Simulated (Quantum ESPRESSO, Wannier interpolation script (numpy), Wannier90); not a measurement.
# 1T MoBrI monolayer: intrinsic Hall effects, part 3 of 3

Wanted: a Wannier model of 1T MoBrI monolayer with spin–orbit coupling, checked against the run, and its Hall response.

Quantum ESPRESSO and Wannier90; PBE, plane waves, spinors with spin–orbit coupling; Wannier interpolation.

So far. Step 3 (Relaxation): Over 11 geometries the lattice constant goes from 3.861 to 3.872 Å and the thickness between the outer atoms from 3.16 to 3.15 Å; the total force ends at 0.012 eV/Å. Step 4 (The state with spin–orbit coupling): The run ends ferromagnetic, in the typed pattern.

**10. Berry-phase sums**

Level of this step: Wannier interpolation of PBE plane-wave DFT on spinors with spin-orbit coupling, PseudoDojo norm-conserving fully relativistic potentials; rigid bands, intrinsic parts; majority spin along the axis (Wannier interpolation script (numpy)).

The Berry curvature peaks sharply where spin–orbit coupling splits states near the Fermi energy, so the sum is repeated on finer meshes, and a temperature smooths the occupation step.

A script takes Wannier90's subspace and gauge as they are, with no iterations of its own, and reads the exact spin matrices. Pairs of states closer than 0.02 eV are damped in the spin and orbital sums (the key broadening serves the optics alone). Meshes are rounded to multiples of the Wannier mesh, and the results are averaged over the point group, which imposes its zeros and equalities. The cell holds 16.3 Å along the normal, vacuum included. Logs give S/cm of that cell; tables and results give the sheet's conductance, and components with a current or field along the normal have no meaning. The axis is that of the majority spin, which the programs print as a positive magnetization.

Contents of berry.in:

```
seed = w
model = wannier90
reduce_mesh = true
fermi_energy = 1.33744
temperature = 100
threads = 4
electrons = 20
moments = -0.000 -0.000 1.555  0.000 -0.000 0.021  0.000 -0.000 0.001
meshes = 48 48 1  104 104 1  156 156 1
outer_window = -15.77 17.79
frozen_window = -15.77 4.34
broadening = 0.05
plane = -0.5 -0.5 -0.0  1 0 0  0 1 0
plane_points = 61
node_window = 0.2
node_mesh = 14
```

Command:

```console
$ python berry.py berry.in
```

Output:

```text
Wannier interpolation of Berry-phase quantities

 bands 94, functions 28, k-points 16 (4 4 1), neighbours 8
 states in the outer window: 80 to 93; frozen: 26 to 28
 subspace: Omega_I = 38.7022 A^2 [...]; least singular value of the projections 1.85e-01; [...]; share on the trial orbitals 0.9279
 total spread 51.6957 A^2
   n      centre (A)                     spread (A^2)
   1    0.0000    0.0000    7.4890     4.7902
   2    0.0000    0.0000    7.1758     3.7057
   3    0.0000    0.0000    8.1514     1.4084
   4    0.0000    0.0000    8.1673     1.6569
   5    0.0000    0.0073    8.1574     1.4830
   6    0.0000    0.0104    8.1422     1.6755
[...]
sums are averaged over 6 operations of the point group (3 with time reversal)
 Fermi level of the model for 20 electrons at 100 K: 1.3522 eV (+15 meV from the typed one)
 model ready after 2 s

 anomalous Hall conductivity at the Fermi level (S/cm)
   mesh            T = 0: yz          zx          xy    |  T: yz          zx          xy       seconds   points summed
   48   48    1          0.0         0.0       -25.0  |         0.0         0.0       -24.7       2.4      2304
  104  104    1          0.0         0.0       -25.1  |         0.0         0.0       -24.5       2.0      2016
  156  156    1          0.0         0.0       -24.3  |         0.0         0.0       -24.4       3.4      4384
 mesh 48 48 1: spin Hall z:xy x:yz y:zx     -14.2      -0.6      -1.9; orbital    -397.0     -76.1     504.4; Nernst   0.000   0.000   0.107
 mesh 104 104 1: spin Hall z:xy x:yz y:zx     -14.1      -0.6      -1.9; orbital    -395.2     -76.1     503.3; Nernst   0.000   0.000   0.112
 mesh 156 156 1: spin Hall z:xy x:yz y:zx     -14.0      -0.6      -1.9; orbital    -395.7     -76.1     505.0; Nernst   0.000   0.000   0.111
 largest part removed by the averaging on the shifted mesh 48 48 1 (noise of model and mesh): ahc 0, shc 0, ohc 1

 at the Fermi level, T = 100 K: states below 20.000, density of states 1.035 /eV a cell
 anomalous Nernst conductivity yz zx xy (A/(m K)):     0.000     0.000     0.111
 plasma energies xx yy zz (eV):    1.514    1.514    0.000
 spin moment of the model (muB):    0.000    0.000    1.994
 orbital moment about the atoms (muB):   0.0000   0.0000   0.0296
 spin Hall conductivity ((hbar/e) S/cm); rows current, columns field
   x       -10.2        0.0        0.0
             0.0       10.2       -0.6
             0.0        1.9        0.0
   y         0.0       10.2        0.6
            10.2        0.0        0.0
            -1.9        0.0        0.0
   z         0.0      -14.0        0.0
            14.0        0.0        0.0
             0.0        0.0        0.0
 orbital (atom-centred) Hall conductivity ((hbar/e) S/cm); rows current, columns field
   x      -101.0        0.0        0.0
             0.0      101.0      -76.1
             0.0     -505.0        0.0
   y         0.0      101.0       76.1
           101.0        0.0        0.0
           505.0        0.0        0.0
   z         0.0     -395.7        0.0
           395.7        0.0        0.0
             0.0        0.0        0.0
 Berry curvature dipole D_ab:   0.0000  -0.0004   0.0000   0.0004   0.0000   0.0000   0.0000   0.0000   0.0000

[...]
curvature map on 61 x 61 points: largest |Omega| x y z (A^2)        1.7        1.7       21.0

 touching points of neighbouring bands within 0.2 eV: 0 found (0 s; the search isn't exhaustive)
    k (fractional)              lower band  E-EF (eV)  Chern number

 done after 13 s
```

The job ended after 14 s (4 threads of Arm Neoverse N1, shared host; peak memory 0.14 GiB; 37 s of CPU time).

The model follows the run's bands within 1.5 eV of the Fermi energy to 24 meV r.m.s. and 110 meV at worst, inside the 50 and 400 meV that were set as limits.

On the meshes from coarse to fine the Hall conductance at 100 K reads -0.104, -0.103 and -0.103 e²/h. The value is small.

On the meshes from coarse to fine the spin Hall component z:xy at 100 K reads -0.060, -0.059 and -0.059 (hbar/e) e²/h. The value is small.

T = 100 K, mesh [156, 156, 1]. Table of anomalous Hall conductivity, xy by shift of the Fermi energy, zero at the neutral filling:

```csv
shift of the Fermi energy (eV),"anomalous Hall conductivity, xy (e²/h)"
-1.50,-0.708
-1.35,-0.09
-1.20,0.09
-1.05,0.061
-0.95,0.025
-0.80,0.796
-0.65,0.882
-0.50,0.013
-0.35,-0.08
-0.20,0.533
-0.05,0.02
0.00,-0.102
0.05,-0.174
0.20,-0.173
0.35,0.013
0.50,-0.199
0.65,-0.56
0.80,-1.46
0.95,-0.53
1.05,-0.395
1.20,0.342
1.35,0.586
1.50,0.798
```

T = 100 K, mesh [156, 156, 1]. Table of spin Hall conductivity, z:xy by shift of the Fermi energy, zero at the neutral filling:

```csv
shift of the Fermi energy (eV),"spin Hall conductivity, z:xy ((hbar/e) e²/h)"
-1.50,0.322
-1.40,0.167
-1.35,0.042
-1.25,-0.046
-1.20,-0.048
-1.10,-0.046
-1.00,-0.02
-0.95,-0.016
-0.85,-0.343
-0.75,-0.906
-0.70,-0.589
-0.60,-0.081
-0.55,0.053
-0.45,0.006
-0.35,-0.024
-0.30,-0.065
-0.20,0.223
-0.10,0.12
-0.05,0.007
0.00,-0.059
0.05,-0.099
0.10,-0.116
0.20,-0.102
0.30,-0.023
0.35,-0.011
0.45,-0.047
0.55,-0.254
0.60,-0.495
0.70,-0.384
0.75,-0.528
0.85,-0.761
0.95,-0.211
1.00,0.272
1.10,0.166
1.20,-0.177
1.25,-0.591
1.35,-0.144
1.40,0.042
1.50,0.206
```

Sign(Ω) log10(1 + |Ω|/Å²), Ω along z of the filled states over k along [1.0, 0.0, 0.0] and k along [0.0, 1.0, 0.0].

Ten even steps from '_' (-1.02) to '@' (0.83), each cell a mean:
```
++++++++++++##**##**++++++++++++++++++++==--++====++++++++++
++++++++++++++##@@##++++++++++++++++++++++==++++====++++++++
++++++++++++====++++======++++++++++++++++============++++++
++****++++++++====..::====++++++++****++++================++
==++******++++++==--__::==++++++********==--++============--
==--++********++++++--====++++++********==--++++++======++++
--::--######**++++++++****++++++****####**--::--==========--
++++**##%%@@%%++====++##%%%%**======**@@%%##**++++++++++++++
++******######--==**##@@@@@@@@%%##++==++####********++++++++
++++++********++--**%%@@@@%%##%%%%%%**--++********++++++++++
++++++++++++++++++==**@@%%##**##%%@@%%==++++++++++++++++++++
++++++++++++++++++++++%%@@%%****##%%@@**++++++++++++++++++++
++++++++++++======++++##%%%%%%%%%%%%@@%%##++++======++++++++
++++++++++++======--::**####%%@@@@@@@@####**==::--======++++
++++++++++++++++==..__::==++++++##%%##==++++==..__::==++++++
##**********##%%@@++--====++++++==++++--++++++==----==@@@@##
==++++**++++++==%%##======++++++++++--==++++++++======++%%++
##++++++++++++++****++====++++++****##@@##****++++++====++**
++****++++++++++****++++++++++++****##%%%%##****++++++++++++
++++******++++++****++++++++++++++****##**********++++++++++
++++++++**++++++****++++++++++++++******==::==****++++++++++
++++++++++****==****++++++++++++++++++++==--==--++++++++++++
```
Columns: k along [1.0, 0.0, 0.0] from -0.5 to 0.5; rows upwards: k along [0.0, 1.0, 0.0] from -0.5 to 0.5.

**11. Outcome**

```json
{"state": "ferromagnetic", "anomalous Hall conductivity at 100 K, σ_xy": "-0.103 e²/h", "anomalous Nernst conductivity at 100 K": "0.18 nA/K, in doubt", "spin Hall conductivity z:xy (spin:current,field) at 100 K": "-0.059 (hbar/e) e²/h", "Wannier functions": "28, miss along the path 24 meV r.m.s. near the Fermi energy"}
```

At 100 K the intrinsic Hall conductivity of the sheet is -0.103 e²/h. The spin Hall conductivity z:xy is -0.059 (hbar/e) e²/h. In doubt: the Nernst value (not checked against a second model). A shift of the Fermi energy by ±0.1 eV moves the largest component between -0.204 and 0.249 e²/h, so doping, disorder or another functional can change it much. The curvature on the map reaches about 21 Å². In the results only the spin Hall component with the spin along the moments is given; where spin–orbit splittings are small, it also hangs on the damping of close pairs (0.02 eV here). Only the intrinsic part is computed; wherever there are carriers, scattering adds side-jump and skew parts of either sign. The typed magnetic state was kept; it was not shown to be the lowest, and a real sample may order otherwise. Without a Hubbard U, semilocal functionals describe the d shells of such compounds poorly.

[Logs and program files are shortened in this print: banners, set-up blocks, solver, clock and traceback lines can be left out without a mark of their own.]

[Logs are printed without paths, hosts, clocks, repeated set-up lines and the standing remarks that a program may print on its own settings, such as how far it seeks lower states.]

[Hosts, paths, dates, database ids (printed as entryN), source tags and the programs' standing remarks are cut or masked in the printed files.]

[Where a cell is said to come from a database of computed structures, the database is the Materials Project.]

[Lattice constants of own cells that a recipe calls measured were typed without a cited source.]

[This study's Quantum ESPRESSO runs used version 7.5.]
